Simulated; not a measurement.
# From PBE to G0W0: SiGeH2 (chair-type functionalised monolayer), part 2 of 2

Aim: the quasiparticle gap of SiGeH2 (chair-type functionalised monolayer), starting from PBE.

PBE, then G0W0 on it, plane waves, PAW. Known limits of the many-body steps: not at the basis limit; coarse mesh for a sheet; no spin-orbit coupling.

So far. Step 2 (The PBE band structure): The gap is direct, at Γ.

## (3) G0W0 on the 6×6×1 mesh

G0W0 replaces the xc potential by the self-energy, built once from these orbitals. Only a window of levels is corrected, while the sums run over the empty bands that the input names. This step takes PAW set soft_1 files.

This step: G0W0 on PBE, plane waves, PAW; PAW set soft_1.

Input file input.yaml:

```yaml
crystal:
  lattice:
    - [3.9728191049, 0.0, 0.0]
    - [-1.9864095525, 3.4405622695, 0.0]
    - [0.0, 0.0, 30.7]
  atoms:
    - { symbol: Si, position: [0.3333333333, 0.6666666667, 0.5125844937] }
    - { symbol: Ge, position: [0.6666666667, 0.3333333333, 0.4890252892] }
    - { symbol: H, position: [0.3333333333, 0.6666666667, 0.5614593608] }
    - { symbol: H, position: [0.6666666667, 0.3333333333, 0.4385406392] }
  periodic: [true, true, false]
kpoints:
  mp_grid: { grid: [6, 6, 1] }
hamiltonian:
  xc: pbe
  pseudopotentials: { kind: paw, paw: { folder: soft_1 } }
scf:
  occupations: { method: fixed }
  convergence: { dr2_threshold: 1.0e-10 }
gw:
  n_empty_bands: 813
  ecut_chi: 90.0
  qp_bands: [v2, c2]
  qp_kpoints: band_edges
  screening: { model: contour_deformation }
```

The run is started by

```bash
$ dft run input.yaml --threads 4 --pin off --max-ram 17510MiB --backend cpu --events-out ev --progress --plain --runs-dir out
```

Numbers of over 12 decimals in the logs are rounded to 6 here.

The program printed:

```text
[...]
Crystal: 4 atoms, lattice volume = 419.630 Å³
Basis set: ecut = 420 eV, 8251 PW (Γ)
Bands: 14, of which v1, the nominal top of the filled ones, is band 10 counted from 1 (9 counted from 0)
Symmetry: 6 space group operations
[...]
k-points: 7 of 36 (time reversal used)
[...]
SCF iter   1: F=—  HF=-4962.890785 eV  |F-HF|=—  |Δ(HF+E_count)|=         —  Δρ=2.40e-2  dr2=2.10e0  ethr=3.10e-3  ⟨swp⟩=6.9  Hψ=603  notcnv=0  defer=13
[...]
SCF iter  11: F=-4962.242318 eV  HF=-4962.242318 eV  |F-HF|=3.27e-11  |Δ(HF+E_count)|=  1.40e-10  Δρ=6.25e-8  dr2=1.60e-11  ethr=1.00e-12  ⟨swp⟩=11.1  Hψ=603  notcnv=0
SCF 1 converged in 11 iterations: F = -4962.242318 eV  dr2 = 1.60e-11
[...]
NSCF: frozen V_eff on 7 k-points
G₀W₀ screening: q 1/7
[... further progress lines ...]
SCF converged after 11 iterations
Free energy (F): -4962.242318 eV
[...]
Internal energy: -4962.242318 eV  (E = F + TS)
E sigma→0 (E₀):  -4962.242318 eV
Fermi energy:    -5.052455 eV
[...]
--- Band table (eV; the first three rows and the last of 7) ---
  k-point 0: bands = [... 6 lower, -10.9948, -7.5105, -5.0525, -5.0525, -3.2576, -1.0956, -1.0181, -1.0181]
  k-point 1: bands = [... 6 lower, -10.9864, -7.5326, -6.8914, -5.5571, -2.3330, -0.9057 (-0.9057°), -0.6389, -0.0536]
  k-point 2: bands = [... 6 lower, -11.4161, -8.4341, -7.6218, -6.2503, -2.7958, -0.7463, -0.3494, 0.7240]
  k-point 6: bands = [... 6 lower, -12.5901, -8.3114, -8.0963, -7.9761, -0.8192, -0.4714, -0.1951, 1.6851]
  ° read free of the cell's end (the report's vacuum.weakly_bound_levels)
--- G₀W₀: contour deformation, 6 samples at zero and on the imaginary axis and 2 off it, 36 q-points, 813 empty bands' worth ---
  eigenvalues of the whole cell's RPA ε∞ on this k-mesh (on a slab, of 1 + 4πα/V) = 1.1135, 2.6775, 2.6775; static W/v taken at q = 0 is 0.582479
  bands read: the sum over 823 bands ends inside a degenerate multiplet in 1 slot, whose members it reads at an even weight; the widest, k=0: bands 823 to 824 (counted from 1) at 1/2 each
  gw.qp_kpoints: band_edges: 5 of 7 stored k-points solved, in 1 pass; an edge of the gap read off the rows below is read off those points alone
    valence top: of the k-points left out ik 5 came nearest to being solved in a further pass, in band 10 (counted from 1, as in the quasiparticle table): it holds the edge there only if its correction is more favourable than any solved in that band by at least 2.298 eV; those differ by 0.071 eV
    conduction bottom: of the k-points left out ik 5 came nearest to being solved in a further pass, in band 11 (counted from 1, as in the quasiparticle table): it holds the edge there only if its correction is more favourable than any solved in that band by at least 1.783 eV; those differ by 0.110 eV
    ik  band        ε_KS         Σx   Σc(E_QP)       V_xc       Z   E_QP_lin       E_QP  E_QP is
     0     9     -5.0525   -15.0437     0.7902   -13.4893  0.7332    -5.8407    -5.8167  root
     0    10     -5.0525   -15.0437     0.7902   -13.4893  0.7332    -5.8407    -5.8167  root
     0    11     -3.2576    -9.1060    -3.2573   -12.9509  0.7419    -2.6570    -2.6701  root
     0    12     -1.0956    -2.7752    -2.3991    -5.6899  0.8024    -0.5702    -0.5801  root
     1     9     -6.8914   -14.9098     1.4096   -12.6969  0.7117    -7.7274    -7.6947  root
     1    10     -5.5571   -14.8642     0.9490   -13.1325  0.7284    -6.3670    -6.3399  root
     1    11     -2.3330    -7.6512    -3.4738   -11.6677  0.7384    -1.7783    -1.7902  root
     1    12     -0.9057    -4.4556    -3.0338    -8.0541  0.7650    -0.3275    -0.3411  root
     2     9     -7.6218   -16.0874     2.4647   -12.4665  0.7085    -8.8595    -8.7780  root
     2    10     -6.2503   -14.8841     1.2615   -12.8011  0.7207    -7.1035    -7.0717  root
     2    11     -2.7958    -7.0149    -3.3634   -10.8669  0.7443    -2.2979    -2.3073  root
     2    12     -0.7463    -4.1179    -3.3241    -7.9683  0.7567    -0.2114    -0.2202  root
     3     9     -7.7779   -15.9926     2.4743   -12.3719  0.7060    -9.0039    -8.9243  root
     3    10     -6.5189   -14.9230     1.3891   -12.6982  0.7179    -7.3883    -7.3547  root
     3    11     -2.9287    -7.1750    -3.3583   -11.0113  0.7433    -2.4421    -2.4508  root
     3    12     -1.2537    -4.3288    -3.3505    -8.1933  0.7582    -0.7281    -0.7398  root
     4     9     -7.6373   -16.0452     2.4736   -12.4143  0.7080    -8.8765    -8.7946  root
     4    10     -6.6040   -14.4900     1.3290   -12.3281  0.7170    -7.4716    -7.4369  root
     4    11     -1.1861    -6.0695    -3.5698   -10.1954  0.7418    -0.6160    -0.6299  root
     4    12     -1.0833    -6.5737    -3.6981   -10.8162  0.7303    -0.5254    -0.5388  root
```

Run time: 3.6 min. Hardware: 4 threads of AMD EPYC 9R45, shared host; peak memory 11 GiB; 14 min of CPU time.

This step gave:

| Item | Value |
| --- | --- |
| bands summed | 823 |
| plane waves in the screening matrix | 785 |
| q-points in the mesh | 36 |
| G0W0 gap on the mesh | 3.147 eV |
| k of the valence top | 0, 0, 0 |
| k of the conduction bottom | 0, 0, 0 |
| starting gap on the mesh | 1.795 eV |
| Z at the valence top | 0.7332 |
| Z at the conduction bottom | 0.7419 |
| least direct G0W0 gap on the computed points | 3.147 eV |

The gap on the mesh goes from 1.79 eV to 3.15 eV, a correction of +1.35 eV. Between the two edge states, bare exchange in place of the xc potential would open the gap by 5.40 eV, and correlation takes back 4.05 eV.

Limits: finite bands, cutoff and mesh; coarse mesh for a sheet; no spin-orbit coupling. v1 is the top filled band, c1 the lowest empty one. Levels before and after the correction, in eV, zero at the valence-band top of each column:

|  | conduction bottom | valence top |
| --- | --- | --- |
| Kohn-Sham | 1.79 | 0.00 |
| G0W0 | 3.15 | 0.00 |

|  | level | occupation | energy (eV) |
| --- | --- | --- | --- |
| Kohn-Sham | Γ v2-v1 | 2 | 0.000 |
| Kohn-Sham | Γ c1 | 0 | 1.795 |
| Kohn-Sham | Γ c2 | 0 | 3.957 |
| G0W0 | Γ v2-v1 | 2 | 0.000 |
| G0W0 | Γ c1 | 0 | 3.147 |
| G0W0 | Γ c2 | 0 | 5.237 |

The parts of the quasiparticle energy at the two band edges (eV; QP = start + Σx + Σc − Vxc):

| run | edge | start | Σx | Σc | Vxc | Z | QP |
| --- | --- | --- | --- | --- | --- | --- | --- |
| G0W0 | valence top | -5.05 | -15.04 | 0.79 | -13.49 | 0.73 | -5.82 |
| G0W0 | conduction bottom | -3.26 | -9.11 | -3.26 | -12.95 | 0.74 | -2.67 |

## (4) What spin-orbit coupling does to the gap

Spin-orbit coupling can split or shift the edges; a non-collinear run measures by how much.

This step: DFT, PBE with spin-orbit coupling, plane waves, PAW; PAW set soft_1.

input.yaml, as its differences from that of step 3:

```diff
@@ -13,13 +13,19 @@
   mp_grid: { grid: [6, 6, 1] }
+  band_path:
+    path:
+      - [0, 0, 0]
+      - [0.5, 0, 0]
+      - [0.3333333333333, 0.3333333333333, 0]
+      - [0, 0, 0]
+    npoints: 10
 hamiltonian:
   xc: pbe
-  pseudopotentials: { kind: paw, paw: { folder: soft_1 } }
+  pseudopotentials: { kind: paw_fr, paw: { folder: soft_1 } }
 scf:
   occupations: { method: fixed }
-  convergence: { dr2_threshold: 1.0e-10 }
-gw:
-  n_empty_bands: 813
-  ecut_chi: 90.0
-  qp_bands: [v2, c2]
-  qp_kpoints: band_edges
-  screening: { model: contour_deformation }
+  n_extra_bands: 10
+magnetization:
+  noncollinear: true
+  spin_orbit: true
+output:
+  eigenvalues: true
```

The program printed:

```text
[...]
non-collinear run that drives no moment, with spin-orbit: no starting moment large enough to seed its density (crystal.atoms[].spin), no starting occupations that ask for one, no magnetisation constraint and no magnetic field, so the semilocal B_xc is pinned to zero
Crystal: 4 atoms, lattice volume = 419.630 Å³
Basis set: ecut = 420 eV, 8251 PW (Γ)
Bands: 30, of which v1, the nominal top of the filled ones, is band 20 counted from 1 (19 counted from 0)
Symmetry: 6 space group operations + 6 with time reversal
[...]
k-points: 7 of 36 (time reversal used)
Projection manifold: j_resolved (fully-relativistic pseudo-atomic orbitals)
[...]
SCF iter   1: F=—  HF=-4962.992787 eV  |F-HF|=—  |Δ(HF+E_count)|=         —  Δρ=2.40e-2  dr2=2.11e0  dr2_m=0.00e0 (ungated)  ethr=3.10e-3  |M|=0.00e0 ∫|m|=0.00e0 μB  |m|>n=0.0e0 m-floor=0.0e0 τ_xc=0.0e0  β_m=0.30  ⟨swp⟩=7.0  Hψ=1114  notcnv=0  defer=40
[...]
SCF iter   8: F=-4962.343537 eV  HF=-4962.343537 eV  |F-HF|=3.74e-8  |Δ(HF+E_count)|=   7.91e-7  Δρ=4.05e-6  dr2=8.80e-8  dr2_m=0.00e0 (ungated)  ethr=5.00e-10  |M|=0.00e0 ∫|m|=0.00e0 μB  |m|>n=0.0e0 m-floor=0.0e0 τ_xc=0.0e0  ⟨swp⟩=24.1  Hψ=2249  notcnv=0
SCF 1 converged in 8 iterations: F = -4962.343537 eV  dr2 = 8.80e-8
[...]
SCF converged after 8 iterations
Magnetization: |M| = 0.0000 μB,  M = (+0.0000, +0.0000, +0.0000) μB
Absolute magnetization: 0.0000 μB (∫|m|)
  site 0: m = (+0.0000, +0.0000, +0.0000) μB, |m| = 0.0000 μB  (R = 0.62 Å)
  site 1: m = (+0.0000, +0.0000, +0.0000) μB, |m| = 0.0000 μB  (R = 0.64 Å)
  site 2: m = (+0.0000, +0.0000, +0.0000) μB, |m| = 0.0000 μB  (R = 0.62 Å)
  site 3: m = (+0.0000, +0.0000, +0.0000) μB, |m| = 0.0000 μB  (R = 0.64 Å)
Free energy (F): -4962.343537 eV
[...]
Internal energy: -4962.343537 eV  (E = F + TS)
E sigma→0 (E₀):  -4962.343537 eV
Fermi energy:    -4.997012 eV
[...]
--- Band table (eV; the first three rows and the last of 7) ---
  k-point 0: bands = [... 16 lower, -5.1093, -5.1093, -4.9970, -4.9970, -3.2570, -3.2570, -1.1037 (-1.1037°), -1.1037 (-1.1037°), ... 6 higher]
  k-point 1: bands = [... 16 lower, -6.9103, -6.8737, -5.5575, -5.5555, -2.3377, -2.3283, -0.9172 (-0.9171°), -0.8955 (-0.8955°), ... 6 higher]
  k-point 2: bands = [... 16 lower, -7.6288, -7.6161, -6.2502, -6.2495, -2.7969, -2.7938, -0.7486, -0.7439, ... 6 higher]
  k-point 6: bands = [... 16 lower, -8.1139, -8.0838, -7.9732, -7.9679, -0.8293, -0.8089, -0.4725, -0.4694, ... 6 higher]
  ° read free of the cell's end (the report's vacuum.weakly_bound_levels)
```

Run time: 7.2 s. Hardware: 4 threads; peak memory 1.3 GiB.

This step gave:

| Quantity | Value |
| --- | --- |
| filled bands | 20 |
| gap | 1.740 eV |
| valence top at | Γ |
| conduction bottom at | Γ |
| least direct gap | 1.740 eV |
| cell height | 30.7 Å |
| thickness between outer atoms | 3.774 Å |
| ionisation potential (top face) | 4.980 eV |
| electron affinity (top face) | 3.240 eV |

The gap stands −0.05 eV against PBE.

With spin-orbit coupling the PBE gap goes from 1.795 eV to 1.740 eV, a change of −0.055 eV, read at the same corners and edge points and on the mesh. Added to the G0W0 gap, 3.147 eV, it gives 3.092 eV.

## (5) What came out

```
PBE gap                    : 1.79 eV, direct
G0W0 gap on the mesh       : 3.15 eV, from k = Γ to k = Γ
with the spin-orbit change : 3.09 eV
GW settings                : 6×6×1 mesh, 813 empty bands, screening to 90 eV, PAW set soft_1 files
known limits               : not at the basis limit; coarse mesh for a sheet
```

In words: G0W0 changes the gap by +1.35 eV, from 1.79 eV to 3.15 eV on the mesh: the valence edge shifts by −0.76 eV and the conduction edge by +0.59 eV on the run's own scale; in a sheet such absolute shifts are far from their band limit. Z is 0.73 and 0.74 at the edges, as usual for well-defined quasiparticles. The GW step took 3.6 min, about 147 times the 1.5 s of the PBE step. The run is at finite bands, cutoff and mesh; with a second rung (823 bands and 90 eV gave 3.15 eV, 1504 bands and 135 eV 3.15 eV), a line in one over the bands estimates the limit at 3.15 eV on this mesh. The mesh in the plane is coarse for a sheet; gap and any exciton binding can still move on denser ones.

[Paths, hosts, dates, memory and timing lines, banners, echoed tables and standing remarks are left out of the program output.]

[Logs are printed without paths, hosts, clocks, repeated set-up lines and the standing remarks that a program may print on its own settings, such as how far it seeks lower states.]

[Runs of the session that timed out or met a known fault of the program may be left out.]

[Cells called generated may have been cut or substituted from an entry of the Crystallography Open Database or the Materials Project.]

[Hosts, paths, dates, database ids (printed as entryN), source tags and the programs' standing remarks are cut or masked in the printed files.]
